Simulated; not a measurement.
# Al wire along [110], 7 atoms a period: bands by functional and under strain, part 2 of 3

Wanted: the relaxed geometry and the bands of the Al wire along [110], 7 atoms a period.

DFT PBE, plane waves, PAW; relaxation of a wire's period (the session's first sound run).

So far. Step 2 (The relaxed wire): The cell's length comes to 2.603 Å with spin left out.

### 3. Bands of the perfect wire

This step: DFT PBE, plane waves, PAW; channels and complex bands of a perfect wire.

At the relaxed period the Bloch states of the perfect wire are found at each energy: those that move forward count the open channels, and those that decay describe how a disturbance dies away inside the wire itself. An energy step of 0.035 eV is under the 0.039 eV that the program asks for its thermal average at 300 K.

Contents of input.yaml:

```yaml
crystal:
  lattice:
    - [10.84, 0.0, 0.0]
    - [0.0, 12.513, 0.0]
    - [0.0, 0.0, 2.6027601208]
  atoms:
    - { symbol: Al, position: [0.5, 0.27737105, 0.0] }
    - { symbol: Al, position: [0.5, 0.500016894, 0.0] }
    - { symbol: Al, position: [0.301730284, 0.391466707, 0.5] }
    - { symbol: Al, position: [0.301730284, 0.608567081, 0.5] }
    - { symbol: Al, position: [0.698269716, 0.391466707, 0.5] }
    - { symbol: Al, position: [0.698269716, 0.608567081, 0.5] }
    - { symbol: Al, position: [0.5, 0.722662738, 0.0] }
kpoints:
  mp_grid: { grid: [1, 1, 31] }
  band_path: { path: ["Γ", Z], npoints: 50 }
scf:
  occupations: { method: fermi_dirac, width: 0.05 }
hamiltonian:
  xc: pbe
output:
  transmission:
    e_range: [-2, 2]
    de: 0.035
    kmesh: [1, 1]
    reduced_basis: true
    leads: [[0, 0]]
  dos: { e_range: [-5, 4] }
  write_potential: true
  write_density: true
  volumetric_format: npy
  elf: true
```

Command:

```
> dft run input.yaml --threads 4 --pin off --max-ram 16384MiB --backend cpu --events-out ev --progress --plain --runs-dir out
```

Numbers of over 12 decimals in the logs are rounded to 6 here.

The program printed:

```text
[...]
Crystal: 7 atoms, lattice volume = 353.041 Å³
Basis set: ecut = 420 eV, 6933 PW (Γ)
Bands: 18, of which v1, the nominal top of the filled ones, is band 11 counted from 1 (10 counted from 0)
Symmetry: 8 space group operations
[...]
k-points: 16 of 31
[...]
SCF iter   1: F=—  HF=-3758.818413 eV  |F-HF|=—  |Δ(HF+E_count)|=         —  Δρ=2.23e-3  dr2=6.78e-2  ethr=1.77e-3  ⟨swp⟩=9.4  Hψ=2134  notcnv=0
[...]
SCF iter   7: F=-3758.812686 eV  HF=-3758.812686 eV  |F-HF|=1.76e-9  |Δ(HF+E_count)|=   2.77e-9  Δρ=5.61e-7  dr2=3.23e-9  ethr=3.70e-10  ⟨swp⟩=1.0  Hψ=813  notcnv=0
SCF 1 converged in 7 iterations: F = -3758.812686 eV  dr2 = 3.23e-9
[...]
NSCF: frozen V_eff on 51 k-points
transmission: 4 of 24 steps passed
transmission: 8 of 24 steps passed
[...]
transmission: 24 of 24 steps passed
WARN: The output density's exchange-correlation potential varies sharply where the density is thin. Do not read a vacuum level from v_tot or v_xc, or from such a field of the output density. On a cell that repeats whose density bears no net charge and no dipole along the vacuum's axis use v_es (v_loc + v_h of the components); under efield.dipole_correction with no amplitude use v_es + v_field, which holds any externa [...]
SCF converged after 7 iterations
Free energy (F): -3758.812686 eV
[...]
Internal energy: -3758.783568 eV  (E = F + TS)
E sigma→0 (E₀):  -3758.798127 eV
Entropy (-TS):   -0.029118 eV (-4.160 meV/atom)
Fermi energy:    0.024810 eV
[...]
--- Band table (eV; the first three rows and the last of 16) ---
  k-point 0: bands = [... 7 lower, -2.8480, -2.5311, -2.0340, -0.8687, -0.3981, 0.8188, 0.9596, 1.4715, ... 3 higher]
  k-point 1: bands = [... 7 lower, -2.8269, -2.5097, -2.0128, -0.8479, -0.3769, 0.8397, 0.9809, 1.4926, ... 3 higher]
  k-point 2: bands = [... 7 lower, -2.7635, -2.4455, -1.9490, -0.7857, -0.3135, 0.9022, 1.0445, 1.5556, ... 3 higher]
  k-point 15: bands = [... 7 lower, -1.5381, -0.1981, 0.0854, 0.1376, 0.6571, 1.2673, 1.8970, 1.9446, ... 3 higher]
--- Transmission ---
  basis      : 1189 plane waves across, 4 finite elements along
  points     : 1, standing for a mesh of 1 x 1
  filling    : by the input's occupations and mesh, since the crystals that have channels conduct as metals do. If one of these is a semiconductor, that mesh has misplaced its level
  energies   : 115 from -2.000000 to 1.990000 eV about the Fermi level, 0.035000 eV apart; the leads are filled to 0.000000 eV, and channels, transmission and decay are at -0.005000 eV
  crystal 0  : Al7, at the sites [0, 0], period 2.6028 Å: whole cells are its period
    offset         : up to 0.0000 Å between an atom of the period and one for which it stands
    filled         : 0.9 meV under the level at which it is neutral
    channels       : 6.000000e0 a spin
    conductance    : 3.2284e14 S/m² at 300 K; may be off by some 0.1 % by where its bands' edges are placed, 0.2 % from the distance to neutral
```

Run time: 3.6 min. Hardware: 4 threads of Arm Neoverse V1, shared host; peak memory 2 GiB.

This step gave:

```
energy at zero smearing                                  : -3758.7981 eV
channels at the energy nearest the Fermi level, one spin : 6
conductance of the lead as this run defines it           : 5.652 G₀
band gap                                                 : 0 eV
```

The open channels of the lead, one spin by energy, zero at the Fermi level:

| energy (eV) | open channels of the lead, one spin |
| --- | --- |
| -2.000 | 8 |
| -1.895 | 8 |
| -1.790 | 8 |
| -1.685 | 8 |
| -1.615 | 10 |
| -1.510 | 9 |
| -1.405 | 8 |
| -1.300 | 8 |
| -1.195 | 6 |
| -1.090 | 6 |
| -0.985 | 6 |
| -0.915 | 6 |
| -0.810 | 7 |
| -0.705 | 7 |
| -0.600 | 7 |
| -0.495 | 7 |
| -0.390 | 8 |
| -0.285 | 6 |
| -0.215 | 6 |
| -0.110 | 5 |
| -0.005 | 6 |
| 0.100 | 7 |
| 0.205 | 9 |
| 0.310 | 5 |
| 0.415 | 9 |
| 0.485 | 10 |
| 0.590 | 10 |
| 0.695 | 10 |
| 0.800 | 11 |
| 0.905 | 11 |
| 1.010 | 12 |
| 1.115 | 14 |
| 1.185 | 14 |
| 1.290 | 14 |
| 1.395 | 13 |
| 1.500 | 14 |
| 1.605 | 14 |
| 1.710 | 12 |
| 1.815 | 13 |
| 1.885 | 13 |

The slowest values at each energy, most degenerate partners merged, listed up to 1.5 1/Å. Im kz of the slowest decaying states against energy, zero at the Fermi level:

| energy (eV) | decay 1 (Å⁻¹) | decay 2 (Å⁻¹) | decay 3 (Å⁻¹) | decay 4 (Å⁻¹) |
| --- | --- | --- | --- | --- |
| -2.000 | 0.0490 | 0.564 | 0.671 | 0.882 |
| -1.790 | 0.0341 | 0.508 | 0.625 | 0.849 |
| -1.615 | 0.456 | 0.584 | 0.821 | 0.845 |
| -1.405 | 0.0445 | 0.0516 | 0.385 | 0.530 |
| -1.195 | 0.0461 | 0.0730 | 0.0769 | 0.296 |
| -0.985 | 0.0765 | 0.0853 | 0.0882 | 0.163 |
| -0.810 | 0.0879 | 0.0889 | 0.0912 | 0.333 |
| -0.600 | 0.0864 | 0.0885 | 0.0928 | 0.225 |
| -0.390 | 0.0764 | 0.0782 | 0.09 | 0.579 |
| -0.215 | 0.0345 | 0.0599 | 0.0610 | 0.0816 |
| -0.005 | 0.0297 | 0.0423 | 0.0612 | 0.477 |
| 0.205 | 0.0294 | 0.0306 | 0.410 | 0.454 |
| 0.415 | 0.0203 | 0.0533 | 0.330 | 0.384 |
| 0.590 | 0.0643 | 0.243 | 0.313 | 0.490 |
| 0.800 | 0.0609 | 0.196 | 0.426 | 0.704 |
| 1.010 | 0.0368 | 0.351 | 0.660 | 0.734 |
| 1.185 | 0.273 | 0.621 | 0.699 | 0.731 |
| 1.395 | 0.0095 | 0.122 | 0.571 | 0.656 |
| 1.605 | 0.0293 | 0.516 | 0.609 | 0.648 |
| 1.815 | 0.0377 | 0.454 | 0.557 | 0.601 |

Electronic bands along the path, in eV, zero at the Fermi level:

| point | band 7 | band 8 | band 9 | band 10 | band 11 | band 12 | band 13 | band 14 |
| --- | --- | --- | --- | --- | --- | --- | --- | --- |
| Γ | -3.73 | -2.87 | -2.56 | -2.06 | -0.89 | -0.42 | 0.79 | 0.93 |
| halfway | -2.44 | -1.61 | -1.27 | -0.78 | 0.22 | 0.84 | 1.44 | 2.09 |
| Z | -1.53 | -1.50 | -0.13 | -0.01 | 0.09 | 0.48 | 1.38 | 1.81 |

ELF in the cb plane at fractional x = 0.500, with atoms of Al within 0.2 Å of it. It is the smooth field of the valence electrons, not physical close to the nuclei.

Ten even steps from '_' (0.01) to '@' (0.92), each cell a mean:
```
____________________________
............................
============================
########%%%%%%%%%%%%%%######
##%%%%@@@@@@@@@@@@@@@@@@%%%%
::::--##@@@@@@@@@@@@@@##--::
--::__::**%%@@@@@@%%**::__::
......--++**********++--....
****++++==----------==++++**
####**++++==------==++++**##
----====++++++++++++++====--
....__..==****##****==..__..
..____::==**********==::____
++++++++++++======++++++++++
####**++==----------==++**##
============================
....__::++##########++::__..
--::__--##@@@@@@@@@@##--__::
====**%%@@@@@@@@@@@@@@%%**==
%%%%%%%%@@@@@@@@@@@@@@%%%%%%
************######**********
----------------------------
____________________________
____________________________
```
Columns run along c (2.6 Å), rows up along b (12.5 Å). Atoms in or near the plane, at fractional coordinates: Al at (0.00, 0.28), Al at (0.00, 0.50), Al at (0.00, 0.72).

Electrostatic potential energy in the cb plane at fractional x = 0.500, with atoms of Al within 0.2 Å of it. With pseudopotentials it is smooth inside the atoms' cores, unlike the true potential.

Values in eV, 24 rows by 14 columns, each cell a mean:
```
  4   4   4   4   4   4   4   4   4   4   4   4   4   4
  4   4   4   4   4   4   4   4   4   4   4   4   4   4
  3   3   4   4   4   4   4   4   4   4   4   4   4   3
  1   1   2   2   3   3   3   3   3   3   3   2   2   1
 -8  -8  -6  -4  -1   0   2   2   2   0  -1  -4  -6  -8
-14 -15 -17 -17 -12  -6  -2  -1  -2  -6 -12 -17 -17 -15
 -5  -7 -11 -18 -17 -10  -5  -3  -5 -10 -17 -18 -11  -7
-15 -16 -17 -16 -11  -6  -2  -1  -2  -6 -11 -16 -17 -16
 -7  -7  -5  -3  -1   0   1   1   1   0  -1  -3  -5  -7
 -4  -4  -3  -2   0   1   1   2   1   1   0  -2  -3  -4
-16 -16 -15 -12  -8  -4  -1  -1  -1  -4  -8 -12 -15 -16
 -6  -7 -12 -18 -17 -10  -5  -3  -5 -10 -17 -18 -12  -7
-10 -12 -15 -18 -15  -8  -4  -3  -4  -8 -15 -18 -15 -12
-12 -12 -10  -7  -4  -1   0   1   0  -1  -4  -7 -10 -12
 -3  -3  -2  -1   0   1   2   2   2   1   0  -1  -2  -3
-13 -13 -11  -7  -4  -1   0   0   0  -1  -4  -7 -11 -13
-10 -11 -15 -18 -15  -8  -4  -2  -4  -8 -15 -18 -15 -11
 -7  -8 -13 -18 -17  -9  -4  -3  -4  -9 -17 -18 -13  -8
-16 -16 -15 -12  -7  -3  -1   0  -1  -3  -7 -12 -15 -16
 -3  -3  -2   0   1   2   2   3   2   2   1   0  -2  -3
  2   2   3   3   3   3   4   4   4   3   3   3   3   2
  4   4   4   4   4   4   4   4   4   4   4   4   4   4
  4   4   4   4   4   4   4   4   4   4   4   4   4   4
  4   4   4   4   4   4   4   4   4   4   4   4   4   4
```
Columns run along c (2.6 Å; values clipped at the 3rd and 97th percentile), rows up along b (12.5 Å). Atoms in or near the plane, at fractional coordinates: Al at (0.00, 0.28), Al at (0.00, 0.50), Al at (0.00, 0.72).

Valence density in the cb plane at fractional x = 0.500, with atoms of Al within 0.2 Å of it. It is the smooth field of the valence electrons, not physical close to the nuclei.

Values in e/Å³, 24 rows by 14 columns, each cell a mean:
```
0.00 0.00 0.00 0.00 0.00 0.00 0.00 0.00 0.00 0.00 0.00 0.00 0.00 0.00
0.00 0.00 0.00 0.00 0.00 0.00 0.00 0.00 0.00 0.00 0.00 0.00 0.00 0.00
0.02 0.02 0.02 0.02 0.01 0.01 0.01 0.01 0.01 0.01 0.01 0.02 0.02 0.02
0.06 0.06 0.05 0.05 0.05 0.05 0.05 0.05 0.05 0.05 0.05 0.05 0.05 0.06
0.13 0.13 0.14 0.14 0.14 0.13 0.13 0.13 0.13 0.13 0.14 0.14 0.14 0.13
0.10 0.11 0.14 0.19 0.23 0.24 0.24 0.24 0.24 0.24 0.23 0.19 0.14 0.11
0.07 0.07 0.09 0.15 0.22 0.27 0.28 0.28 0.28 0.27 0.22 0.15 0.09 0.07
0.12 0.13 0.15 0.18 0.21 0.22 0.22 0.21 0.22 0.22 0.21 0.18 0.15 0.13
0.22 0.21 0.20 0.19 0.17 0.16 0.15 0.15 0.15 0.16 0.17 0.19 0.20 0.21
0.23 0.22 0.21 0.19 0.17 0.16 0.15 0.14 0.15 0.16 0.17 0.19 0.21 0.22
0.17 0.17 0.19 0.20 0.21 0.20 0.20 0.19 0.20 0.20 0.21 0.20 0.19 0.17
0.07 0.07 0.09 0.14 0.20 0.24 0.25 0.24 0.25 0.24 0.20 0.14 0.09 0.07
0.09 0.10 0.12 0.16 0.21 0.23 0.23 0.23 0.23 0.23 0.21 0.16 0.12 0.10
0.21 0.21 0.21 0.21 0.20 0.18 0.17 0.17 0.17 0.18 0.20 0.21 0.21 0.21
0.22 0.22 0.20 0.19 0.17 0.15 0.14 0.14 0.14 0.15 0.17 0.19 0.20 0.22
0.20 0.20 0.20 0.20 0.19 0.18 0.17 0.16 0.17 0.18 0.19 0.20 0.20 0.20
0.08 0.09 0.11 0.16 0.22 0.24 0.25 0.25 0.25 0.24 0.22 0.16 0.11 0.09
0.07 0.08 0.10 0.16 0.23 0.27 0.28 0.28 0.28 0.27 0.23 0.16 0.10 0.08
0.13 0.14 0.16 0.18 0.20 0.21 0.20 0.20 0.20 0.21 0.20 0.18 0.16 0.14
0.10 0.10 0.10 0.10 0.10 0.09 0.09 0.09 0.09 0.09 0.10 0.10 0.10 0.10
0.04 0.04 0.03 0.03 0.03 0.03 0.03 0.03 0.03 0.03 0.03 0.03 0.03 0.04
0.01 0.01 0.01 0.01 0.01 0.01 0.01 0.01 0.01 0.01 0.01 0.01 0.01 0.01
0.00 0.00 0.00 0.00 0.00 0.00 0.00 0.00 0.00 0.00 0.00 0.00 0.00 0.00
0.00 0.00 0.00 0.00 0.00 0.00 0.00 0.00 0.00 0.00 0.00 0.00 0.00 0.00
```
Columns run along c (2.6 Å), rows up along b (12.5 Å). Atoms in or near the plane, at fractional coordinates: Al at (0.00, 0.28), Al at (0.00, 0.50), Al at (0.00, 0.72).

By hand: the program gives 3.2284 × 10^14 S/m² over the cell's cross-section of 135.64 Å² = 1.356 × 10^-18 m², so one cell conducts 4.379 × 10^-4 S. Divided by G0 = 2e²/h = 7.748 × 10^-5 S this is 5.65 G0, a resistance of 2.28 kΩ.

At the computed energy nearest the Fermi level there are 6 channels a spin, and the thermal average gives 5.65 G₀.

### 4. Levels at the same atoms, level LDA, cutoff 420 eV

This step: DFT LDA, plane waves, PAW; bands of a perfect wire at the PBE geometry.

The atoms stay at the PBE geometry and the functional changes. At fixed atoms LDA and the gradient-corrected functionals usually give like bands; this run checks that. Against the first PBE run of this kind, the mesh along the wire has 24 points against 31.

input.yaml, the sections that differ from step 3:

```yaml
kpoints:
  mp_grid: { grid: [1, 1, 24] }
  band_path: { path: ["Γ", Z], npoints: 50 }
hamiltonian:
  xc: lda
# crystal, scf: as in step 3
# output: removed
```

The program printed:

```text
[...]
Crystal: 7 atoms, lattice volume = 353.041 Å³
Basis set: ecut = 420 eV, 6933 PW (Γ)
Bands: 18, of which v1, the nominal top of the filled ones, is band 11 counted from 1 (10 counted from 0)
Symmetry: 8 space group operations
[...]
k-points: 13 of 24
[...]
SCF iter   1: F=—  HF=-3585.822697 eV  |F-HF|=—  |Δ(HF+E_count)|=         —  Δρ=2.60e-3  dr2=1.09e-1  ethr=1.77e-3  ⟨swp⟩=9.2  Hψ=1735  notcnv=0
[...]
SCF iter   6: F=-3585.806920 eV  HF=-3585.806920 eV  |F-HF|=1.17e-9  |Δ(HF+E_count)|=   8.54e-8  Δρ=3.62e-6  dr2=8.45e-8  ethr=4.76e-10  ⟨swp⟩=6.9  Hψ=1094  notcnv=0
SCF 1 converged in 6 iterations: F = -3585.806920 eV  dr2 = 8.45e-8
[...]
SCF converged after 6 iterations
Free energy (F): -3585.806920 eV
[...]
Internal energy: -3585.782038 eV  (E = F + TS)
E sigma→0 (E₀):  -3585.794479 eV
Entropy (-TS):   -0.024882 eV (-3.555 meV/atom)
Fermi energy:    -0.148030 eV
[...]
--- Band table (eV; the first three rows and the last of 13) ---
  k-point 0: bands = [... 7 lower, -2.9700, -2.6587, -2.1727, -0.9999, -0.5408, 0.6280, 0.7831, 1.2590, ... 3 higher]
  k-point 1: bands = [... 7 lower, -2.9349, -2.6231, -2.1373, -0.9654, -0.5056, 0.6628, 0.8185, 1.2944, ... 3 higher]
  k-point 2: bands = [... 7 lower, -2.8295, -2.5163, -2.0314, -0.8621, -0.4002, 0.7669, 0.9245, 1.3997, ... 3 higher]
  k-point 12: bands = [... 7 lower, -1.6048, -0.2880, -0.1892, -0.0746, 0.3168, 1.2134, 1.6409, 1.8980, ... 3 higher]
```

Wall time 4.4 s (4 threads); peak memory 0.56 GiB.

Numbers from this step:

- energy at zero smearing: -3585.7945 eV

The electronic bands at the labelled points (eV, zero at the Fermi level):

| point | band 7 | band 8 | band 9 | band 10 | band 11 | band 12 | band 13 | band 14 |
| --- | --- | --- | --- | --- | --- | --- | --- | --- |
| Γ | -3.72 | -2.82 | -2.51 | -2.02 | -0.85 | -0.39 | 0.78 | 0.93 |
| halfway | -2.44 | -1.56 | -1.23 | -0.75 | 0.26 | 0.87 | 1.44 | 2.08 |
| Z | -1.49 | -1.46 | -0.14 | -0.04 | 0.07 | 0.46 | 1.36 | 1.79 |

Bands cross the Fermi level, as under PBE at the relaxed period.

### 5. Another level of theory, level PBEsol, cutoff 420 eV

This step: DFT PBEsol, plane waves, PAW; bands of a perfect wire at the PBE geometry.

The atoms stay at the PBE geometry and the functional changes. At fixed atoms LDA and the gradient-corrected functionals usually give like bands; this run checks that. Against the first PBE run of this kind, the mesh along the wire has 24 points against 31.

Edit input.yaml of step 4 so:

```diff
@@ -19,2 +19,2 @@
 hamiltonian:
-  xc: lda
+  xc: pbesol
```

The program printed:

```text
[...]
Crystal: 7 atoms, lattice volume = 353.041 Å³
Basis set: ecut = 420 eV, 6933 PW (Γ)
Bands: 18, of which v1, the nominal top of the filled ones, is band 11 counted from 1 (10 counted from 0)
Symmetry: 8 space group operations
[...]
k-points: 13 of 24
[...]
--- Band table (eV; the first three rows and the last of 13) ---
  k-point 0: bands = [... 7 lower, -2.8871, -2.5680, -2.0816, -0.8910, -0.4330, 0.7823, 0.9035, 1.4306, ... 3 higher]
  k-point 1: bands = [... 7 lower, -2.8519, -2.5323, -2.0462, -0.8564, -0.3978, 0.8170, 0.9389, 1.4657, ... 3 higher]
  k-point 2: bands = [... 7 lower, -2.7461, -2.4252, -1.9399, -0.7528, -0.2921, 0.9208, 1.0449, 1.5702, ... 3 higher]
  k-point 12: bands = [... 7 lower, -1.5062, -0.1413, -0.0249, 0.0776, 0.4644, 1.3815, 1.8097, 2.0113, ... 3 higher]
[key lines of the parts left out:]
SCF converged after 7 iterations
Free energy (F): -3667.544913 eV
Fermi energy:    -0.024587 eV
```

Run time: 3.9 s. Hardware: 4 threads; peak memory 0.58 GiB.

The electronic bands at the labelled points (eV, zero at the Fermi level):

| point | band 7 | band 8 | band 9 | band 10 | band 11 | band 12 | band 13 | band 14 |
| --- | --- | --- | --- | --- | --- | --- | --- | --- |
| Γ | -3.69 | -2.86 | -2.54 | -2.06 | -0.87 | -0.41 | 0.81 | 0.93 |
| halfway | -2.41 | -1.60 | -1.26 | -0.78 | 0.24 | 0.85 | 1.44 | 2.10 |
| Z | -1.51 | -1.48 | -0.12 | 0.00 | 0.10 | 0.49 | 1.41 | 1.83 |

Bands cross the Fermi level, as under PBE at the relaxed period.

### 6. Levels at the same atoms, level r2SCAN, cutoff 500 eV

This step: DFT r2SCAN, plane waves, PAW; bands of a perfect wire at the PBE geometry.

The atoms stay at the PBE geometry and the functional changes. r2SCAN also reads the kinetic-energy density; it often gives larger moments and wider gaps than PBE, at a higher cost. Against the first PBE run of this kind, the cutoff is 500 eV against 420 and the mesh along the wire has 24 points against 31.

Edit input.yaml of step 5 so:

```diff
@@ -19,2 +19,2 @@
 hamiltonian:
-  xc: pbesol
+  xc: r2scan
```

The program printed:

```text
[...]
Crystal: 7 atoms, lattice volume = 353.041 Å³
Basis set: ecut = 500 eV, 9023 PW (Γ), exchange–correlation on 320×384×80 points (64 copies of the dense FFT grid, shifted against one another)
Bands: 18, of which v1, the nominal top of the filled ones, is band 11 counted from 1 (10 counted from 0)
Symmetry: 8 space group operations
[...]
k-points: 13 of 24
[...]
--- Band table (eV; the first three rows and the last of 13) ---
  k-point 0: bands = [... 7 lower, -3.1421, -2.8037, -2.2763, -0.9970, -0.4996, 0.9045, 0.9973, 1.5927, ... 3 higher]
  k-point 1: bands = [... 7 lower, -3.1042, -2.7652, -2.2381, -0.9597, -0.4616, 0.9411, 1.0350, 1.6293, ... 3 higher]
  k-point 2: bands = [... 7 lower, -2.9907, -2.6498, -2.1237, -0.8483, -0.3477, 1.0504, 1.1477, 1.7377, ... 3 higher]
  k-point 12: bands = [... 7 lower, -1.6636, -0.0518, 0.1318, 0.1686, 0.6102, 1.5812, 2.0339, 2.1419, ... 3 higher]
[key lines of the parts left out:]
SCF converged after 7 iterations
Free energy (F): -3778.870953 eV
Fermi energy:    -0.018809 eV
```

It took 8.7 s on 4 threads; peak memory 1.2 GiB.

Bands cross the Fermi level, as under PBE at the relaxed period.

### 7. Another level of theory, level HSE06, cutoff 420 eV

This step: DFT HSE06, plane waves, PAW; levels of a perfect wire at the PBE geometry.

The atoms stay at the PBE geometry and the functional changes. HSE06 mixes in a quarter of short-range exact exchange, which removes part of the self-interaction that closes gaps; it is dear, so the mesh is thinner and no path is run. Against the first PBE run of this kind, the mesh along the wire has 12 points against 31.

Edit input.yaml of step 6 so:

```diff
@@ -14,4 +14,3 @@
 kpoints:
-  mp_grid: { grid: [1, 1, 24] }
-  band_path: { path: ["Γ", Z], npoints: 50 }
+  mp_grid: { grid: [1, 1, 12] }
 scf:
@@ -19,2 +18,2 @@
 hamiltonian:
-  xc: r2scan
+  xc: hse06
```

The program printed:

```text
exact exchange: scf.exx.singularity resolves to wigner_seitz, which cuts the screened interaction at the faces of the exchange supercell's Wigner-Seitz cell, so that each pair interacts once, at the shortest of its separations (the periodic images that this leaves out come, for a point-like exchange hole, to about 0.001 eV on a filled level). The cut falls within the interaction's reach, and what an exchange supercel [...]
[...]
Crystal: 7 atoms, lattice volume = 353.041 Å³
[...]
--- Band table (eV; the first three rows and the last of 7) ---
  k-point 0: bands = [... 7 lower, -3.3480, -2.9871, -2.4778, -1.0987, -0.5479, 1.0057]
  k-point 1: bands = [... 7 lower, -3.1833, -2.8210, -2.3065, -0.9323, -0.3742, 1.1540]
  k-point 2: bands = [... 7 lower, -2.6900, -2.3223, -1.7939, -0.4482, 0.1373, 1.5856]
  k-point 6: bands = [... 7 lower, -1.7983, -0.0419, 0.1441, 0.1718, 0.6273, 1.6572]
  guard bands above this table: 5 of the run's 18 bands. The solve was not asked for them (output.publish_guard_bands: true or output.eigenvalues: true publishes all)
[key lines of the parts left out:]
Free energy (F): -3761.103290 eV
Fermi energy:    0.076138 eV
```

It took 21 s on 4 threads; peak memory 3.5 GiB.

(Part 2 of 3 ends here.)

[Logs are printed without paths, hosts, clocks, repeated set-up lines and the standing remarks that a program may print on its own settings, such as how far it seeks lower states.]

[Hosts, paths, dates, database ids (printed as entryN), source tags and the programs' standing remarks are cut or masked in the printed files.]
